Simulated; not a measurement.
Computed results, one entry a study.

### Random alloy of the diamond Si-C (dilute carbon) line, x = 0.1094 (64 atoms): geometry optimisation

The cell holds 64 atoms: 57 Si and 7 C. Its edges and angles: a = 10.468 Å, b = 10.473 Å, c = 10.461 Å, α = 90.1°, β = 90.1°, γ = 90.0°. It derives from Si (diamond Si-C (dilute carbon)) and C, repeated 2×2×2. diamond Si-C (dilute carbon): 64 atoms, 7 of 64 Si sites given to C at random, cell and internal coordinates interpolated linearly between the end members (Vegard's rule), displaced by a Gaussian of 0.02 Å. Lattice constants are starting values near those of PBE; then relaxed.

| Quantity | Value |
| --- | --- |
| method | Kohn-Sham DFT, PBE, PAW (set soft_2), plane waves (and 3 further levels or steps) |
| program | unnamed code |
| settings of one run | cutoff 420 eV, 2×2×2 k-mesh, Fermi-Dirac occupations, smearing width 0.025 eV, threads 4, repeats 1×1×1, PAW set soft 2 |
| cost | 7 runs, 14 min in all on 4 threads of Arm Neoverse V1, shared host (the runs of this entry) |
| notes | The host structure and its lattice constant were typed by rule, without a check against the phase diagram. |
| energy change in the relaxation | -211.8 meV/atom |
| r.m.s. displacement | 0.252 Å |
| largest displacement | 0.497 Å |
| free energy per atom | -593.5169 eV/atom |
| density | 2.439 g/cm³ |
| pressure | -0.006448 GPa |
| r.m.s. force component | 0.00215 eV/Å |
| spacing of highest filled and lowest empty level | 0.1565 eV |
| wall time of the 7 DFT runs | 14 min |

Relaxation lowers the energy by 212 meV/atom and moves atoms by 0.25 Å r.m.s.; the r.m.s. force component goes from 1.1 to 0.0022 eV/Å. Displacements are taken in the final cell, so they leave out its strain. By the final cutoffs 0 of 112 bonded pairs parted and 16 joined. The cell shrank by 1.5 % in volume.

[Hosts, paths, dates, database ids (printed as entryN), source tags and the programs' standing remarks are cut or masked in the printed files.]
